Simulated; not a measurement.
**1T-BiSCl bilayer (AA) in a perpendicular field**

Aim: how the 1T-BiSCl bilayer (AA) screens a field along its normal, and what the field does to its bands. A positive field points along +c.

Method: plane-wave DFT, PBE-D3(BJ), built-in PAW, in the first sound run; inputs show where later runs differ.

This is a report of a sequence of runs, with most program output left out.

## Step 1: Starting point

The cell holds 6 atoms: 2 Cl, 2 Bi and 2 S. Cell: a = 4.080 Å, b = 4.080 Å, c = 48.368 Å, α = 90.0°, β = 90.0°, γ = 120.0°. Regions: layer 1: 1T-BiSCl, 3 atoms (1 Cl, 1 Bi and 1 S); layer 2: 1T-BiSCl, 3 atoms (1 Cl, 1 Bi and 1 S). Vacuum lies along c.

## Step 2: Relaxation

The starting cell is a guess, so the in-plane lattice and the atoms are relaxed first, with the slab cut off from its images along the normal.

Contents of input.yaml:

```yaml
crystal:
  lattice:
    - [4.07975, 0.0, 0.0]
    - [-2.039875, 3.5331671411, 0.0]
    - [0.0, 0.0, 48.3684682374]
  atoms:
    - { symbol: Cl, position: [0.6666666667, 0.3333333333, 0.4103913298] }
    - { symbol: Bi, position: [0.0, 0.0, 0.4402161998] }
    - { symbol: S, position: [0.3333333333, 0.6666666667, 0.4684711951] }
    - { symbol: Cl, position: [0.6666666667, 0.3333333333, 0.5315288049] }
    - { symbol: Bi, position: [0.0, 0.0, 0.561353675] }
    - { symbol: S, position: [0.3333333333, 0.6666666667, 0.5896086702] }
  periodic: [true, true, false]
kpoints:
  mp_grid: { grid: [12, 12, 1] }
hamiltonian:
  xc: pbe
  dispersion: d3bj
scf:
  occupations: { method: fermi_dirac, width: 0.05 }
  convergence: { dr2_threshold: 1.0e-09 }
relax:
  f_tol: 0.004
  max_steps: 90
  cell: {}
output:
  write_potential: true
  write_density: true
  volumetric_format: npy
```

Started as:

```
dft run input.yaml --threads 4 --pin off --max-ram 6144MiB --backend cpu --events-out ev --progress --plain --runs-dir out
```

Wall time 60 s (4 threads of Intel Xeon Platinum 8488C (Sapphire Rapids), shared host); peak memory 1.2 GiB; 3.9 min of CPU time.

Step by step:

```tsv
step	energy less that of the first step (eV)	largest force component (eV/Å)	volume (Å³)
1	0.0000	1.5088	697.20
2	-0.4315	0.1797	702.84
3	-0.4519	0.2822	683.74
4	-0.4641	0.0517	681.51
5	-0.4658	0.0078	676.95
6	-0.4658	0.0009	676.35
7*	-0.4652	0.0010	676.35
```

Relaxation steps marked * repeat the geometry before them on a plane-wave basis chosen anew for their cell, so energy and pressure can jump there.

The run keeps the 6 symmetry operations that it works with, so distortions that break them were not tested.

```tsv
cell as run	before	after	change
a (Å)	4.080	4.018	-1.5 %
b (Å)	4.080	4.018	-1.5 %
```

The atoms that moved most (Å, along periodic axes as changes of fractional coordinates times the final cell, across vacuum about the mean position):

```tsv
atom	dx	dy	dz	length
Cl1	0.000	0.000	-0.311	0.311
S6	0.000	0.000	0.223	0.223
Cl4	0.000	0.000	-0.172	0.172
Bi5	0.000	0.000	0.150	0.150
S3	0.000	0.000	0.090	0.090
Bi2	0.000	0.000	0.020	0.020
```

The relaxed structure:

```xyz
6
Lattice="4.0183 0.0000 0.0000 -2.0091 3.4799 0.0000 0.0000 0.0000 48.3685" Properties=species:S:1:pos:R:3
Cl    2.0091    1.1600   19.5388
Bi    0.0000    0.0000   21.3125
S     0.0000    2.3199   22.7491
Cl    2.0091    1.1600   25.5368
Bi    0.0000    0.0000   27.3023
S     0.0000    2.3199   28.7419
```

The lattice constant a goes from 4.080 to 4.018 Å.

## Step 3: Single point, field 0

A sawtooth potential applies the field, turning back in the middle of the vacuum. With the dipole correction the typed value is the field outside the slab. The induced dipole is small, so the SCF threshold is tight.

The cell differs from the one that the last finished run ended in (c 48.368 → 27.203 Å).

Contents of input.yaml:

```yaml
crystal:
  lattice:
    - [4.0182708759, 0.0, 0.0]
    - [-2.0091354379, 3.4799246578, 0.0]
    - [0.0, 0.0, 27.203142656]
  atoms:
    - { symbol: Cl, position: [0.6666666667, 0.3333333333, 0.3308441276] }
    - { symbol: Bi, position: [0.0, 0.0, 0.3960467504] }
    - { symbol: S, position: [0.3333333333, 0.6666666667, 0.4488588545] }
    - { symbol: Cl, position: [0.6666666667, 0.3333333333, 0.551334982] }
    - { symbol: Bi, position: [0.0, 0.0, 0.6162348624] }
    - { symbol: S, position: [0.3333333333, 0.6666666667, 0.6691558724] }
kpoints:
  mp_grid: { grid: [12, 12, 1] }
  band_path:
    path: [[0, 0, 0], [0.5, 0, 0], [0.33333333, 0.33333333, 0], [0, 0, 0]]
    npoints: 16
hamiltonian:
  xc: pbe
  dispersion: d3bj
scf:
  occupations: { method: fermi_dirac, width: 0.05 }
  convergence: { dr2_threshold: 1.0e-10 }
efield:
  axis: 3
  dipole_correction: true
  ramp_position: 0.97
  ramp_width: 0.06
  amplitude: 0
output:
  dos: { projected: true, e_range: [-6, 5] }
  bader: true
  write_potential: true
  write_density: true
  volumetric_format: npy
  elf: true
```

Run time: 16 s. Hardware: 4 threads; peak memory 0.93 GiB.

Numbers from this step:

```
dipole along the normal            : 0.04605 e·Å
gap along the path                 : 1.577 eV
smallest direct gap along the path : 1.714 eV
step between the vacuum levels     : -0.5959 eV
ionisation energy, upper face      : 6.365 eV
electron affinity, upper face      : 4.788 eV
ionisation energy, lower face      : 6.961 eV
gap, the smaller of path and mesh  : 1.577 eV
```

Running mean over a fixed 2.7 Å (it still follows the layers) of the planar mean; the ramp of the sawtooth is left out. Table of electron's electrostatic potential energy less the Fermi level by z:

```tsv
z (Å)	electron's electrostatic potential energy less the Fermi level (eV)
3.5	6.10
4.0	6.10
4.5	6.10
5.0	6.10
5.5	6.10
6.0	6.09
6.5	6.03
7.0	5.69
7.5	4.47
8.0	2.72
8.5	1.27
9.0	-0.710
9.5	-3.94
10.0	-6.28
10.5	-6.81
11.0	-7.15
11.5	-6.99
12.0	-4.54
12.5	-1.26
13.0	0.797
13.5	1.52
14.0	1.39
14.5	0.686
15.0	-1.15
15.5	-4.35
16.0	-6.66
16.5	-7.15
17.0	-7.46
17.5	-7.24
18.0	-4.75
18.5	-1.41
19.0	0.979
19.5	2.93
20.0	4.54
20.5	5.29
21.0	5.46
21.5	5.50
22.0	5.50
22.5	5.51
23.0	5.51
23.5	5.51
24.0	5.51
```

The density of states has structure finer than the step of the table below, so its rows give means over 0.25 eV, whole bins alone (the curve runs from -6 to 2.16 eV). Peaks (eV: height): -4.730: 12.3, -3.930: 10.4, -3.490: 10.7, -2.640: 16.6, -2.530: 24.3, -2.030: 16.2, -1.230: 10.9.

Table of density of states by energy, zero at the Fermi level of the run, which the smearing sets inside the gap; means over each step:

energy (eV), density of states (states/eV a cell) and a bar:
```
    -5.50        0.0 
    -5.25        1.6 ######
    -5.00        2.7 #########
    -4.75        5.4 ###################
    -4.50        4.3 ###############
    -4.25        5.0 #################
    -4.00        6.7 #######################
    -3.75        6.7 #######################
    -3.50        6.9 ########################
    -3.25        4.4 ###############
    -3.00        4.1 ##############
    -2.75        6.2 #####################
    -2.50        8.7 ##############################
    -2.25        8.2 ############################
    -2.00        8.1 ############################
    -1.75        1.8 ######
    -1.50        4.9 #################
    -1.25        6.1 #####################
    -1.00        2.9 ##########
    -0.75        0.3 #
    -0.50        0.0 
    -0.25        0.0 
     0.00        0.0 
     0.25        0.0 
     0.50        0.0 
     0.75        0.1 
     1.00        0.3 #
     1.25        0.6 ##
     1.50        1.6 ######
     1.75        3.0 ##########
     2.00        4.1 ##############
```

Projected DOS per atom over height of the atomic layer and energy from the Fermi level. Layers: Cl Bi S Cl Bi S from below.

Ten even steps from '0' (0.00 states/eV) to '9' (3.86 states/eV), each cell a mean:
```
031031
010030
000000
000000
000000
000000
000000
000000
114000
113114
000102
709102
302508
400303
411300
622411
311621
211311
221211
000221
000000
000000
```
Columns: height of the atomic layer (Å) from 9 to 18.2 (not evenly spaced); rows upwards: energy from the Fermi level (eV) from -5.96 to 2.14.

Electronic bands along the path, in eV, zero at the Fermi level of the run, which the smearing sets inside the gap:

```tsv
point	band 25	band 26	band 27	band 28	band 29	band 30	band 31	band 32
Γ	-1.85	-1.85	-1.55	-1.00	0.72	0.98	2.16	2.16
halfway	-2.07	-2.02	-1.40	-1.02	1.49	1.90	2.77	2.80
M	-2.20	-2.15	-1.91	-1.51	1.63	1.98	3.12	3.31
halfway	-2.36	-2.08	-1.58	-1.29	2.29	2.58	2.90	3.28
K	-2.37	-2.01	-1.58	-1.14	2.53	3.01	3.09	3.45
halfway	-2.28	-1.98	-1.28	-0.98	2.08	2.30	2.45	2.74
Γ	-1.85	-1.85	-1.55	-1.00	0.72	0.98	2.16	2.16
```

Valence density in the ca plane at fractional y = 0.000, with atoms of Bi within 0.2 Å of it. It is the smooth field of the valence electrons, not physical close to the nuclei.

Ten steps, logarithmic in the rise over the least value, from '0' (0.0 e/Å³) to '9' (7.6 e/Å³), each cell a mean:
```
00000000000000001479997410000000135899852100
00000000000000011357875311000000124687632100
00000000000000111234543221100011123444332110
00000000000001122222222222100112222222222211
00000000000001232211122332110122322111223221
00000000000001233211122332211123322111233321
00000000000001222211222222110122222122223221
00000000000001112223333221100011222333322210
00000000000000011246664211000001123566532100
00000000000000001368986310000000125798742100
00000000000000002479997410000000136899852100
```
Columns run along c (16.0 Å, from fractional 0.13 to 0.72 of the cell), rows up along a (4.0 Å). Atoms in or near the plane, at fractional coordinates: Bi at (0.40, 0.00), Bi at (0.62, 0.00).

Electrostatic potential energy in the ca plane at fractional y = 0.000, with atoms of Bi within 0.2 Å of it. With pseudopotentials it is smooth inside the atoms' cores, unlike the true potential.

Ten even steps from '0' (-76 eV) to '9' (5 eV), each cell a mean:
```
99999999999999999840003799999999986100268999
99999999999999999863136899999999997422589999
99999999999999999987778999999999998777889999
99999999999999999999899999999999999988999999
99999999999999999999999999999999999999999999
99999999999999999999999999999999999999999999
99999999999999999999999999999999999999999999
99999999999999999998888999999999999888899999
99999999999999999875457899999999998645789999
99999999999999999851015899999999986200378999
99999999999999999730003799999999985000168999
```
Columns run along c (16.0 Å, from fractional 0.13 to 0.72 of the cell; values clipped at the 3rd and 97th percentile), rows up along a (4.0 Å). Atoms in or near the plane, at fractional coordinates: Bi at (0.40, 0.00), Bi at (0.62, 0.00).

ELF in the ca plane at fractional y = 0.000, with atoms of Bi within 0.2 Å of it. It is the smooth field of the valence electrons, not physical close to the nuclei.

Ten even steps from '0' (0.00) to '9' (0.76), each cell a mean:
```
00000000000000000000146311442100000013652135
00000000000000000000135544532110000002465454
00000000000000001233223454434431001332245543
00000000000000012577642223457762014775222335
00000000000000014789963112579973016998411147
00000000000000024799973112589983016998510147
00000000000000013689852112478872015886311236
00000000000000001355422344345641003553234434
00000000000000000111124555433210000111355554
00000000000000000000146523542100000003553245
00000000000000000000256332452100000014642325
```
Columns run along c (16.0 Å, from fractional 0.07 to 0.66 of the cell), rows up along a (4.0 Å). Atoms in or near the plane, at fractional coordinates: Bi at (0.40, 0.00), Bi at (0.62, 0.00).

The gap is 1.58 eV, with the valence edge 6.36 eV and the conduction edge 4.79 eV under the upper vacuum level. Spin-orbit coupling, left out in this run, matters for the bands of elements this heavy.

## Step 4: Single point, field 0.05 V/Å

input.yaml, as its differences from that of step 3:

```diff
@@ -28,6 +28,4 @@
   ramp_width: 0.06
-  amplitude: 0
+  amplitude: 0.05
 output:
-  dos: { projected: true, e_range: [-6, 5] }
-  bader: true
   write_potential: true
@@ -35,2 +33 @@
   volumetric_format: npy
-  elf: true
```

The job ended after 9.3 s (4 threads; peak memory 0.82 GiB; 36 s of CPU time).

The dipole is 0.0823 e·Å, 0.0362 e·Å from its value without field, and the gap 1.630 eV.

## Step 5: Atoms held, field -0.05 V/Å

input.yaml, as its differences from that of step 4:

```diff
@@ -28,3 +28,3 @@
   ramp_width: 0.06
-  amplitude: 0.05
+  amplitude: -0.05
 output:
```

The job ended after 9.6 s (4 threads; peak memory 0.83 GiB; 37 s of CPU time).

The dipole is 0.00981 e·Å, -0.0362 e·Å from its value without field, and the gap 1.523 eV.

## Step 6: Single point, field 0.1 V/Å

input.yaml, as its differences from that of step 5:

```diff
@@ -28,3 +28,3 @@
   ramp_width: 0.06
-  amplitude: -0.05
+  amplitude: 0.1
 output:
```

Wall time 9 s (4 threads); peak memory 0.83 GiB.

The dipole is 0.118 e·Å, 0.0724 e·Å from its value without field, and the gap 1.679 eV.

## Step 7: Single point, field 0.2 V/Å

input.yaml, as its differences from that of step 6:

```diff
@@ -28,3 +28,3 @@
   ramp_width: 0.06
-  amplitude: 0.1
+  amplitude: 0.2
 output:
```

It took 9.4 s on 4 threads; peak memory 0.83 GiB; 36 s of CPU time.

The dipole is 0.191 e·Å, 0.145 e·Å from its value without field, and the gap 1.737 eV.

## Step 8: Single point, field 0.3 V/Å

input.yaml, as its differences from that of step 7:

```diff
@@ -28,4 +28,6 @@
   ramp_width: 0.06
-  amplitude: 0.2
+  amplitude: 0.3
 output:
+  dos: { projected: true, e_range: [-6, 5] }
+  bader: true
   write_potential: true
@@ -33 +35,2 @@
   volumetric_format: npy
+  elf: true
```

Wall time 17 s (4 threads); peak memory 0.91 GiB; 66 s of CPU time.

The dipole is 0.263 e·Å, 0.217 e·Å from its value without field, and the gap 1.699 eV.

## Step 9: Response, atoms held

This step: plane-wave DFT, PBE-D3(BJ), built-in PAW; response to a field along the normal, atoms held.

The dipoles give the slope, and the difference of two potentials shows where the field is screened.

Numbers from this step:

| Quantity | Value |
| --- | --- |
| equivalent conductor thickness p/(ε₀AE) | 9.371 Å |
| distance between the outer atoms | 9.203 Å |

Table of dipole of the cell by applied field:

```tsv
applied field (V/Å)	dipole of the cell (e·Å)
-0.050	0.00981
0.000	0.0460
0.050	0.0823
0.100	0.118
0.200	0.191
0.300	0.263
```

Local field over the applied field, running mean. From the potentials at -0.05 and 0.05 V/Å; running mean over 2.5 Å. The local field over applied field by z:

z (Å), local field over applied field and a bar:
```
      4.5      1.000 ##############################
      5.0      0.999 ##############################
      5.5      0.996 ##############################
      6.0      0.987 ##############################
      6.5      0.958 #############################
      7.0      0.887 ##########################
      7.5      0.761 ######################
      8.0      0.603 #################
      8.5      0.438 ############
      9.0      0.290 #######
      9.5      0.180 ####
     10.0      0.117 ##
     10.5      0.082 
     11.0      0.072 
     11.5      0.088 #
     12.0      0.144 ##
     12.5      0.242 ######
     13.0      0.339 #########
     13.5      0.387 ##########
     14.0      0.384 ##########
     14.5      0.332 #########
     15.0      0.246 ######
     15.5      0.164 ###
     16.0      0.109 #
     16.5      0.076 
     17.0      0.068 
     17.5      0.088 #
     18.0      0.157 ###
     18.5      0.292 #######
     19.0      0.466 #############
     19.5      0.641 ##################
     20.0      0.797 #######################
     20.5      0.908 ###########################
     21.0      0.965 #############################
     21.5      0.988 ##############################
     22.0      0.996 ##############################
     22.5      0.999 ##############################
     23.0      1.000 ##############################
```

Electrons, planar mean, per unit field. The induced electron density by z:

z (Å), induced electron density (e/Å³ per V/Å) and a bar from the least value:
```
      4.5    0.00000 ###############
      5.0    0.00000 ###############
      5.5    0.00001 ###############
      6.0    0.00005 ################
      6.5    0.00018 ################
      7.0    0.00057 ##################
      7.5    0.00158 #######################
      8.0    0.00315 ##############################
      8.5    0.00271 ############################
      9.0    0.00107 ####################
      9.5    0.00049 ##################
     10.0    0.00001 ###############
     10.5    0.00028 #################
     11.0    0.00080 ###################
     11.5   -0.00022 ##############
     12.0   -0.00099 ###########
     12.5   -0.00163 ########
     13.0   -0.00246 ####
     13.5   -0.00088 ###########
     14.0    0.00169 #######################
     14.5    0.00215 #########################
     15.0    0.00086 ###################
     15.5    0.00043 #################
     16.0    0.00003 ################
     16.5    0.00029 #################
     17.0    0.00083 ###################
     17.5   -0.00030 ##############
     18.0   -0.00111 ##########
     18.5   -0.00176 #######
     19.0   -0.00333 
     19.5   -0.00261 ###
     20.0   -0.00121 ##########
     20.5   -0.00046 #############
     21.0   -0.00016 ###############
     21.5   -0.00005 ###############
     22.0   -0.00002 ###############
     22.5    0.00000 ###############
     23.0    0.00000 ###############
```

The smaller of the gaps on the path and on the k-mesh, counted as 0 under 0.03 eV. Table of gap by applied field:

```tsv
applied field (V/Å)	gap (eV)
-0.050	1.52
0.000	1.58
0.050	1.63
0.100	1.68
0.200	1.74
0.300	1.70
```

By hand: between -0.05 and 0.05 V/Å the dipole changes by 0.07244 e·Å, a slope of 0.7244 e·Å²/V. A perfect conductor of thickness t has p = ε₀AEt, so t = 180.95 × 0.7244 / 13.983 = 9.37 Å (e/ε₀ = 180.95 V·Å, A in Å²).

The induced dipole is that of a conductor 9.37 Å thick.

## Step 10: With spin-orbit coupling

This step: plane-wave DFT, PBE, fully relativistic PAW with spin-orbit coupling.

Heavy atoms split their bands by spin-orbit coupling, so this run uses fully relativistic files and two-component states.

input.yaml, as its differences from that of step 8:

```diff
@@ -19,6 +19,9 @@
   xc: pbe
-  dispersion: d3bj
+  pseudopotentials: { kind: paw_fr }
+magnetization:
+  noncollinear: true
+  spin_orbit: true
 scf:
   occupations: { method: fermi_dirac, width: 0.05 }
-  convergence: { dr2_threshold: 1.0e-10 }
+  convergence: { dr2_threshold: 1.0e-09 }
 efield:
@@ -28,6 +31,4 @@
   ramp_width: 0.06
-  amplitude: 0.3
+  amplitude: 0
 output:
-  dos: { projected: true, e_range: [-6, 5] }
-  bader: true
   write_potential: true
@@ -35,2 +36 @@
   volumetric_format: npy
-  elf: true
```

Run time: 71 s. Hardware: 4 threads; peak memory 2.6 GiB; 4.7 min of CPU time.

This step gave:

| Item | Value |
| --- | --- |
| dipole along the normal | 0.06727 e·Å |
| gap along the path | 0.8544 eV |
| smallest direct gap along the path | 0.9499 eV |
| step between the vacuum levels | -0.8705 eV |
| ionisation energy, upper face | 6.176 eV |
| electron affinity, upper face | 5.322 eV |
| ionisation energy, lower face | 7.047 eV |
| gap, the smaller of path and mesh | 0.8544 eV |

Electronic bands along the path, in eV, zero at the Fermi level of the run, which the smearing sets inside the gap:

```tsv
point	band 53	band 54	band 55	band 56	band 57	band 58	band 59	band 60
Γ	-1.32	-1.32	-0.67	-0.67	0.40	0.40	0.79	0.79
halfway	-1.20	-1.11	-0.70	-0.62	1.19	1.27	1.71	1.74
M	-1.59	-1.59	-1.14	-1.14	1.53	1.53	1.99	1.99
halfway	-1.32	-1.29	-0.92	-0.88	1.87	2.03	2.31	2.47
K	-1.30	-1.29	-0.76	-0.75	2.01	2.30	2.62	2.80
halfway	-1.07	-1.02	-0.64	-0.59	1.42	1.67	1.87	2.09
Γ	-1.32	-1.32	-0.67	-0.67	0.40	0.40	0.79	0.79
```

The gap is 0.85 eV, with the valence edge 6.18 eV and the conduction edge 5.32 eV under the upper vacuum level.

(Continued in part 2 of 2.)

[Logs are printed without paths, hosts, clocks, repeated set-up lines and the standing remarks that a program may print on its own settings, such as how far it seeks lower states.]

[Hosts, paths, dates, database ids (printed as entryN), source tags and the programs' standing remarks are cut or masked in the printed files.]

[Maps of the electrostatic potential energy from the program leave out the sawtooth potential of an applied field or a dipole correction, so their vacuum need not be flat; planar profiles and work functions include it.]
